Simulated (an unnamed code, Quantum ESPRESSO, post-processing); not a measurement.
# Calculated records

```
! title: Ballistic transmission: vacuum gap of 5.0 Å between two V(110) faces
! method: plane-wave DFT, PBE, GBRV ultrasoft pseudopotentials (and 3 further levels or steps)
! program: Quantum ESPRESSO 7.5, the unnamed code and post-processing
! settings of one run: cutoff 40 Ry, smearing, Marzari-Vanderbilt smearing, smearing width 0.01 Ry, SCF threshold 1.00e-7 Ry, gbrv-pbe-1.5 potentials, 10×11×1 k-mesh, mpi ranks 4, pools 4, omp threads 1
! notes: This run has no spin polarisation, although V can carry a moment. Points with over 2.5 times the mean carry 74 % of T, so the mean leans on few points, and the mesh was not tested. The geometry is as built, not relaxed, and the leads are short. Semilocal functionals lack the image potential in a vacuum gap.
! conductance from T at the Fermi level, a cell (G₀ = 2e²/h): 0.223 G₀
! conductance per area: 273 S/μm²
! lead channels per spin: 1.70
! the same conductance by the unnamed code: 0.222 G₀
CELL_PARAMETERS angstrom
2.99000 0.00000 0.00000
1.49500 2.11425 0.00000
0.00000 0.00000 36.71374
ATOMIC_POSITIONS crystal
V 0.00000 0.00000 0.00000
V 0.50000 0.00000 0.05759
V 0.00000 0.00000 0.11517
V 0.50000 0.00000 0.17276
V 0.00000 0.00000 0.23035
V 0.50000 0.00000 0.28794
V 0.00000 0.00000 0.34552
V 0.50000 0.00000 0.40311
V 0.00000 0.00000 0.53930
V 0.50000 0.00000 0.59689
V 0.00000 0.00000 0.65448
V 0.50000 0.00000 0.71206
V 0.00000 0.00000 0.76965
V 0.50000 0.00000 0.82724
V 0.00000 0.00000 0.88483
V 0.50000 0.00000 0.94241
```

Wall times in the study that this comes from, which may hold more runs than are used here (PBE, V, 16 atoms), on shared hosts:

| program | run | k-mesh | cutoff | hardware | runs | wall time |
| --- | --- | --- | --- | --- | --- | --- |
| unnamed code | SCF and transmission | 10×11×1 | 420 eV | 4 threads of Arm Neoverse V2 | 1 | 47 s |

Each time is that of one step. Some steps read the files of earlier runs, which need not all be listed here.

[Logs are printed without paths, hosts, clocks, repeated set-up lines and the standing remarks that a program may print on its own settings, such as how far it seeks lower states.]

[Hosts, paths, dates, database ids (printed as entryN), source tags and the programs' standing remarks are cut or masked in the printed files.]

[Maps of the electrostatic potential energy from the unnamed code leave out the sawtooth potential of an applied field or a dipole correction, so their vacuum need not be flat; planar profiles and work functions include it.]
